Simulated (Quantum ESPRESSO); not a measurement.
**Carriers in C**

Aim: where do the bands of C have their extrema, how heavy are electrons and holes, and what Seebeck coefficient follows?

Program: Quantum ESPRESSO 7.5. Level of theory: DFT PBEsol, scalar-relativistic, plane waves, GBRV ultrasoft pseudopotentials. Results are calculated unless marked as measured.

This is a report of a sequence of runs, with most program output left out.

## (1) The starting structure

The structure is cubic, space group Fd-3m (No. 227). Conventional cell: a = 3.567 Å, b = 3.567 Å, c = 3.567 Å, α = 90.00°, β = 90.00°, γ = 90.00°. Nearest to C lie 4 C at 1.54 Å.

## (2) A first look on a coarse mesh

A coarse mesh with broad smearing shows cheaply whether there is a gap and how far the cell is from rest. The later settings follow from it.

probe.in

```
&CONTROL
  calculation = 'scf'
  prefix      = 'x'
  outdir      = './tmp'
  pseudo_dir  = './pseudo'
  tprnfor     = .true.
  tstress     = .true.
  verbosity   = 'high'
/
&SYSTEM
  ibrav       = 0
  nat         = 2
  ntyp        = 1
  ecutwfc     = 45.0
  ecutrho     = 270.0
  occupations = 'smearing'
  smearing    = 'gaussian'
  degauss     = 0.01
/
&ELECTRONS
  conv_thr         = 1.0d-07
  mixing_beta      = 0.7
  electron_maxstep = 100
/
ATOMIC_SPECIES
 C      12.0110  C.upf
CELL_PARAMETERS angstrom
     0.000000000    1.783500000    1.783500000
     1.783500000    0.000000000    1.783500000
     1.783500000    1.783500000    0.000000000
ATOMIC_POSITIONS crystal
 C      0.000000000   0.000000000   0.000000000
 C      0.250000000   0.250000000   0.250000000
K_POINTS automatic
 8 8 8 0 0 0
```

On the command line:

```console
> OMP_NUM_THREADS=1 mpirun -n 8 pw.x -nk 8 -in probe.in > probe.out
```

Run time: 0.98 s. Hardware: 8 MPI ranks of Arm Neoverse V1, shared host; peak memory 0.08 GiB.

A gap read on the k-mesh alone can miss the band edges.

Numbers from this step:

```
free energy                  : -312.2155 eV
energy per atom              : -156.1077 eV
volume per atom              : 5.673 Å³
pressure                     : -4.768 GPa
gap on the ground-state mesh : 4.012 eV
```

The cell starts stretched (-4.8 GPa), and the mesh shows a gap of 4.01 eV.

## (3) Relaxation

Gaps and masses hang on the geometry, which is therefore relaxed at this level first.

relax.in

```
&CONTROL
  calculation   = 'vc-relax'
  prefix        = 'x'
  outdir        = './tmp'
  pseudo_dir    = './pseudo'
  tprnfor       = .true.
  tstress       = .true.
  forc_conv_thr = 2.0d-05
  etot_conv_thr = 1.0d-07
  nstep         = 40
/
&SYSTEM
  ibrav       = 0
  nat         = 2
  ntyp        = 1
  ecutwfc     = 45.0
  ecutrho     = 270.0
  occupations = 'fixed'
  nbnd        = 6
/
&ELECTRONS
  conv_thr         = 1.0d-11
  mixing_beta      = 0.7
  electron_maxstep = 100
/
&IONS
/
&CELL
  press_conv_thr = 0.1
/
ATOMIC_SPECIES
 C      12.0110  C.upf
CELL_PARAMETERS angstrom
     0.000000000    1.783500000    1.783500000
     1.783500000    0.000000000    1.783500000
     1.783500000    1.783500000    0.000000000
ATOMIC_POSITIONS crystal
 C      0.000000000   0.000000000   0.000000000
 C      0.250000000   0.250000000   0.250000000
K_POINTS automatic
 10 10 10 0 0 0
```

On the command line:

```console
> OMP_NUM_THREADS=1 mpirun -n 8 pw.x -nk 8 -in relax.in > relax.out
```

Run time: 2.4 s. Hardware: 8 MPI ranks; peak memory 0.08 GiB; 18 s of CPU time.

The steps of the relaxation:

| step | energy less that of the first step (eV) | largest force (eV/Å) | volume (Å³) |
| --- | --- | --- | --- |
| 1 | 0.0000 | 0.0000 | 11.35 |
| 2 | 0.0011 | 0.0000 | 11.07 |
| 3 | -0.0018 | 0.0000 | 11.23 |
| 4 | -0.0018 | 0.0000 | 11.22 |
| 5 | -0.0018 | 0.0000 | 11.22 |

| conventional cell, symmetrised | before | after | change |
| --- | --- | --- | --- |
| a (Å) | 3.567 | 3.554 | -0.4 % |
| b (Å) | 3.567 | 3.554 | -0.4 % |
| c (Å) | 3.567 | 3.554 | -0.4 % |
| volume (Å³/atom) | 5.67 | 5.61 | -1.1 % |

The relaxed structure:

```xyz
2
Lattice="0.0000 1.7770 1.7770 1.7770 0.0000 1.7770 1.7770 1.7770 0.0000" Properties=species:S:1:pos:R:3 pbc="T T T"
C     0.0000    0.0000    0.0000
C     0.8885    0.8885    0.8885
```

This step gave:

| Property | Result |
| --- | --- |
| free energy | -312.2181 eV |
| energy per atom | -156.1090 eV |
| volume per atom | 5.612 Å³ |
| pressure | 0.04700 GPa |
| gap on the ground-state mesh | 4.068 eV |

The cell shrank by 1.1 % in volume.

## (4) Ground state

The self-consistent density of the unstrained cell, on which its band runs build.

scf.in

```
&CONTROL
  calculation = 'scf'
  prefix      = 'x'
  outdir      = './tmp'
  pseudo_dir  = './pseudo'
  tprnfor     = .true.
  tstress     = .true.
/
&SYSTEM
  ibrav       = 0
  nat         = 2
  ntyp        = 1
  ecutwfc     = 45.0
  ecutrho     = 270.0
  occupations = 'fixed'
  nbnd        = 6
/
&ELECTRONS
  conv_thr         = 1.0d-12
  mixing_beta      = 0.7
  electron_maxstep = 100
/
ATOMIC_SPECIES
 C      12.0110  C.upf
CELL_PARAMETERS angstrom
     0.000000000    1.777041141    1.777041141
     1.777041141    0.000000000    1.777041141
     1.777041141    1.777041141    0.000000000
ATOMIC_POSITIONS crystal
 C      0.000000000   0.000000000   0.000000000
 C      0.250000000   0.250000000   0.250000000
K_POINTS automatic
 10 10 10 0 0 0
```

On the command line:

```console
> OMP_NUM_THREADS=1 mpirun -n 8 pw.x -nk 8 -in scf.in > scf.out
```

Run time: 1.2 s. Hardware: 8 MPI ranks; peak memory 0.08 GiB; 8.6 s of CPU time.

This step gave:

* free energy: -312.2178 eV
* energy per atom: -156.1089 eV
* pressure: 0.031 GPa

At this level the gap is 4.07 eV on the k-mesh of the self-consistent run, which can miss the band edges.

## (5) Band mesh and path

A mesh of 18×18×18 points at fixed density shows where the extrema lie and feeds the interpolation.

nscf.in

```
&CONTROL
  verbosity = 'high'
  calculation = 'nscf'
  prefix      = 'x'
  outdir      = './tmp'
  pseudo_dir  = './pseudo'
/
&SYSTEM
  nbnd = 12
  ibrav       = 0
  nat         = 2
  ntyp        = 1
  ecutwfc     = 45.0
  ecutrho     = 270.0
  occupations = 'fixed'
/
&ELECTRONS
  diago_full_acc = .true.
  diago_thr_init = 1.0d-9
  conv_thr         = 1.0d-12
  mixing_beta      = 0.7
  electron_maxstep = 100
/
ATOMIC_SPECIES
 C      12.0110  C.upf
CELL_PARAMETERS angstrom
     0.000000000    1.777041141    1.777041141
     1.777041141    0.000000000    1.777041141
     1.777041141    1.777041141    0.000000000
ATOMIC_POSITIONS crystal
 C      0.000000000   0.000000000   0.000000000
 C      0.250000000   0.250000000   0.250000000
K_POINTS automatic
 18 18 18 0 0 0
```

On the command line:

```console
> OMP_NUM_THREADS=1 mpirun -n 8 pw.x -nk 8 -in nscf.in > nscf.out
```

Wall time 1.9 s (8 MPI ranks); peak memory 0.08 GiB; 14 s of CPU time.

Numbers from this step:

```yaml
gap_on_the_band_mesh: 4.049 eV
```

## (6) Bands along a path

The levels are followed along a path through the zone.

A path through the symmetry points, for the eye.

bands.in, as its differences from nscf.in of step 5:

```diff
@@ -2,3 +2,3 @@
   verbosity = 'high'
-  calculation = 'nscf'
+  calculation = 'bands'
   prefix      = 'x'
@@ -32,3 +32,12 @@
  C      0.250000000   0.250000000   0.250000000
-K_POINTS automatic
- 18 18 18 0 0 0
+K_POINTS crystal
+ 50
+   0.000000000  0.000000000  0.000000000 1
+   0.062500000  0.000000000  0.062500000 1
+   0.125000000  0.000000000  0.125000000 1
+   0.187500000  0.000000000  0.187500000 1
+   0.250000000  0.000000000  0.250000000 1
+   0.312500000  0.000000000  0.312500000 1
+   0.375000000  0.000000000  0.375000000 1
+   0.437500000  0.000000000  0.437500000 1
+      [... 42 more points cut here ...]
```

On the command line:

```console
> OMP_NUM_THREADS=1 mpirun -n 8 pw.x -nk 8 -in bands.in > bands.out
```

Run time: 1 s. Hardware: 8 MPI ranks; peak memory 0.08 GiB; 7.5 s of CPU time.

The electronic bands at the labelled points (eV, zero at the Fermi or highest occupied level of the dense run; v1 is the highest filled band, c1 the lowest empty one):

| point | v3 | v2 | v1 | c1 | c2 | c3 |
| --- | --- | --- | --- | --- | --- | --- |
| Γ | 0.00 | 0.00 | 0.00 | 5.57 | 5.57 | 5.57 |
| halfway | -4.51 | -4.20 | -4.20 | 4.38 | 10.17 | 11.65 |
| X | -12.85 | -6.40 | -6.40 | 4.63 | 4.63 | 16.94 |
| halfway | -12.58 | -7.71 | -6.16 | 4.87 | 6.58 | 16.23 |
| U | -11.81 | -9.52 | -5.45 | 5.56 | 10.72 | 14.46 |
| jump to K | -11.81 | -9.52 | -5.45 | 5.56 | 10.72 | 14.46 |
| halfway | -6.56 | -5.67 | -1.77 | 8.16 | 8.67 | 10.08 |
| Γ | 0.00 | 0.00 | 0.00 | 5.57 | 5.57 | 5.57 |
| halfway | -6.67 | -1.77 | -1.77 | 7.79 | 7.79 | 8.22 |
| L | -13.58 | -2.84 | -2.84 | 8.43 | 8.43 | 9.00 |
| halfway | -12.54 | -6.38 | -4.78 | 8.20 | 9.49 | 13.19 |
| W | -12.01 | -8.51 | -8.51 | 10.51 | 10.51 | 12.45 |
| halfway | -12.49 | -7.45 | -7.45 | 6.78 | 6.78 | 15.68 |
| X | -12.85 | -6.40 | -6.40 | 4.63 | 4.63 | 16.94 |

On this path the gap is indirect, 4.04 eV, with the valence top at Γ and the conduction bottom between Γ and X. The least direct gap is 5.57 eV.

## (7) Locating the extrema

An extremum need not lie on a mesh point. Small steps around each candidate give slope and curvature, and a Newton step moves towards the true extremum.

bands.in

```
&CONTROL
  verbosity = 'high'
  calculation = 'bands'
  prefix      = 'x'
  outdir      = './tmp'
  pseudo_dir  = './pseudo'
/
&SYSTEM
  nbnd = 12
  ibrav       = 0
  nat         = 2
  ntyp        = 1
  ecutwfc     = 45.0
  ecutrho     = 270.0
  occupations = 'fixed'
/
&ELECTRONS
  diago_full_acc = .true.
  diago_thr_init = 1.0d-9
  conv_thr         = 1.0d-12
  mixing_beta      = 0.7
  electron_maxstep = 100
/
ATOMIC_SPECIES
 C      12.0110  C.upf
CELL_PARAMETERS angstrom
     0.000000000    1.777041141    1.777041141
     1.777041141    0.000000000    1.777041141
     1.777041141    1.777041141    0.000000000
ATOMIC_POSITIONS crystal
 C      0.000000000   0.000000000   0.000000000
 C      0.250000000   0.250000000   0.250000000
K_POINTS crystal
 19
   0.000000000  0.388888889  0.388888889 1
   0.000000000  0.412945150  0.412945150 1
   0.024056261  0.388888889  0.412945150 1
   0.024056261  0.412945150  0.388888889 1
   0.017010345  0.405899234  0.422909580 1
  -0.017010345  0.405899234  0.388888889 1
   0.017010345  0.422909580  0.405899234 1
  -0.017010345  0.388888889  0.405899234 1
   0.034020691  0.405899234  0.405899234 1
   0.000000000  0.371878543  0.405899234 1
   0.000000000  0.364832628  0.364832628 1
  -0.024056261  0.388888889  0.364832628 1
  -0.024056261  0.364832628  0.388888889 1
  -0.017010345  0.371878543  0.354868198 1
   0.017010345  0.371878543  0.388888889 1
  -0.017010345  0.354868198  0.371878543 1
   0.017010345  0.388888889  0.371878543 1
  -0.034020691  0.371878543  0.371878543 1
   0.000000000  0.405899234  0.371878543 1
```

Elapsed: 0.87 s, on 8 MPI ranks; peak memory 0.08 GiB.

## (8) Search between mesh points

bands.in

```
&CONTROL
  verbosity = 'high'
  calculation = 'bands'
  prefix      = 'x'
  outdir      = './tmp'
  pseudo_dir  = './pseudo'
/
&SYSTEM
  nbnd = 12
  ibrav       = 0
  nat         = 2
  ntyp        = 1
  ecutwfc     = 45.0
  ecutrho     = 270.0
  occupations = 'fixed'
/
&ELECTRONS
  diago_full_acc = .true.
  diago_thr_init = 1.0d-9
  conv_thr         = 1.0d-12
  mixing_beta      = 0.7
  electron_maxstep = 100
/
ATOMIC_SPECIES
 C      12.0110  C.upf
CELL_PARAMETERS angstrom
     0.000000000    1.777041141    1.777041141
     1.777041141    0.000000000    1.777041141
     1.777041141    1.777041141    0.000000000
ATOMIC_POSITIONS crystal
 C      0.000000000   0.000000000   0.000000000
 C      0.250000000   0.250000000   0.250000000
K_POINTS crystal
 19
   0.000000000  0.368829133  0.368829133 1
   0.000000000  0.376847887  0.376847887 1
   0.008018754  0.368829133  0.376847887 1
   0.008018754  0.376847887  0.368829133 1
   0.005670115  0.374499249  0.380169364 1
  -0.005670115  0.374499249  0.368829133 1
   0.005670115  0.380169364  0.374499249 1
  -0.005670115  0.368829133  0.374499249 1
   0.011340230  0.374499249  0.374499249 1
   0.000000000  0.363159018  0.374499249 1
   0.000000000  0.360810380  0.360810380 1
  -0.008018754  0.368829133  0.360810380 1
  -0.008018754  0.360810380  0.368829133 1
  -0.005670115  0.363159018  0.357488903 1
   0.005670115  0.363159018  0.368829133 1
  -0.005670115  0.357488903  0.363159018 1
   0.005670115  0.368829133  0.363159018 1
  -0.011340230  0.363159018  0.363159018 1
   0.000000000  0.374499249  0.363159018 1
```

Elapsed: 0.88 s, on 8 MPI ranks; peak memory 0.08 GiB; 6.3 s of CPU time.

## (9) Effective masses

Central differences along 13 directions give the curvature at each extremum. Two step lengths are used, which the caption names.

bands.in

```
&CONTROL
  verbosity = 'high'
  calculation = 'bands'
  prefix      = 'x'
  outdir      = './tmp'
  pseudo_dir  = './pseudo'
/
&SYSTEM
  nbnd = 12
  ibrav       = 0
  nat         = 2
  ntyp        = 1
  ecutwfc     = 45.0
  ecutrho     = 270.0
  occupations = 'fixed'
/
&ELECTRONS
  diago_full_acc = .true.
  diago_thr_init = 1.0d-9
  conv_thr         = 1.0d-12
  mixing_beta      = 0.7
  electron_maxstep = 100
/
ATOMIC_SPECIES
 C      12.0110  C.upf
CELL_PARAMETERS angstrom
     0.000000000    1.777041141    1.777041141
     1.777041141    0.000000000    1.777041141
     1.777041141    1.777041141    0.000000000
ATOMIC_POSITIONS crystal
 C      0.000000000   0.000000000   0.000000000
 C      0.250000000   0.250000000   0.250000000
K_POINTS crystal
 106
   0.000000000  0.367324151  0.367324151 1
   0.000000000  0.378637147  0.378637147 1
   0.011312995  0.367324151  0.378637147 1
   0.011312995  0.378637147  0.367324151 1
   0.007999496  0.375323647  0.383323143 1
  -0.007999496  0.375323647  0.367324151 1
   0.007999496  0.383323143  0.375323647 1
  -0.007999496  0.367324151  0.375323647 1
      [... 98 more points cut here ...]
```

It took 1.4 s on 8 MPI ranks; peak memory 0.08 GiB.

This step gave:

```yaml
gap: 4.035 eV
least_direct_gap_at_the_extrema: 5.568 eV
```

Principal masses from central differences at 0.008 and 0.03 1/Å; none where several bands meet, where no mass tensor could be fitted or where the gap at the point is too small for a parabola; 0.04 and 0.08 1/Å away from Γ, extrapolated to zero step, since the plane-wave count jumps with k. Band extrema:

| band | point | k1 | k2 | k3 | valleys in the zone | degeneracy | E - E_VBM (eV) | direct gap there (eV) | m1 (m_e) | m2 (m_e) | m3 (m_e) | DOS mass of one valley (m_e) | conductivity mass (m_e) | non-parabolicity (1/eV) |
| --- | --- | --- | --- | --- | --- | --- | --- | --- | --- | --- | --- | --- | --- | --- |
| conduction | Γ-X 0.73 | 0 | 0.3673 | 0.3673 | 6 | 1 | 4.035 | 9.8 | 0.286 | 0.286 | 1.62 | 0.51 | 0.394 | - |
| valence | Γ | 0 | 0 | 0 | 1 | 3 | 0 | 5.568 | - | - | - | - | - | - |

Cartesian directions of the cell. Directional masses, by row:

| band | point | branch from the edge | offset from the edge (eV) | m along 100 (m_e) | m along 010 (m_e) | m along 001 (m_e) | m along 110 (m_e) | m along 101 (m_e) | m along 011 (m_e) | m along 111 (m_e) |
| --- | --- | --- | --- | --- | --- | --- | --- | --- | --- | --- |
| conduction | Γ-X 0.73 | 1 | 0 | 1.62 | 0.286 | 0.286 | 0.486 | 0.486 | 0.286 | 0.394 |
| valence | Γ | 1 | 0 | 0.523 | 0.523 | 0.523 | 2.1 | 2.1 | 2.1 | 0.68 |
| valence | Γ | 2 | 0 | 0.289 | 0.289 | 0.289 | 0.289 | 0.289 | 0.289 | 0.68 |
| valence | Γ | 3 | 0 | 0.289 | 0.289 | 0.289 | 0.204 | 0.204 | 0.204 | 0.17 |

Band alignment, in eV, zero at the valence-band maximum:

|  | energy (eV) |
| --- | --- |
| conduction Γ-X 0.73 | 4.04 |
| valence Γ | 0.00 |
| valence Γ | 0.00 |
| valence Γ | 0.00 |

The refined gap is 4.035 eV, 33 meV under the value on the ground-state mesh, which misses an extremum. The valence top is threefold here, which spin–orbit coupling would split.

[end of part 1 of 2]

[Launcher and loader lines and one remark on files are left out of these logs.]

[Logs are printed without paths, hosts, clocks, repeated set-up lines and the standing remarks that a program may print on its own settings, such as how far it seeks lower states.]

[Hosts, paths, dates, database ids (printed as entryN), source tags and the programs' standing remarks are cut or masked in the printed files.]
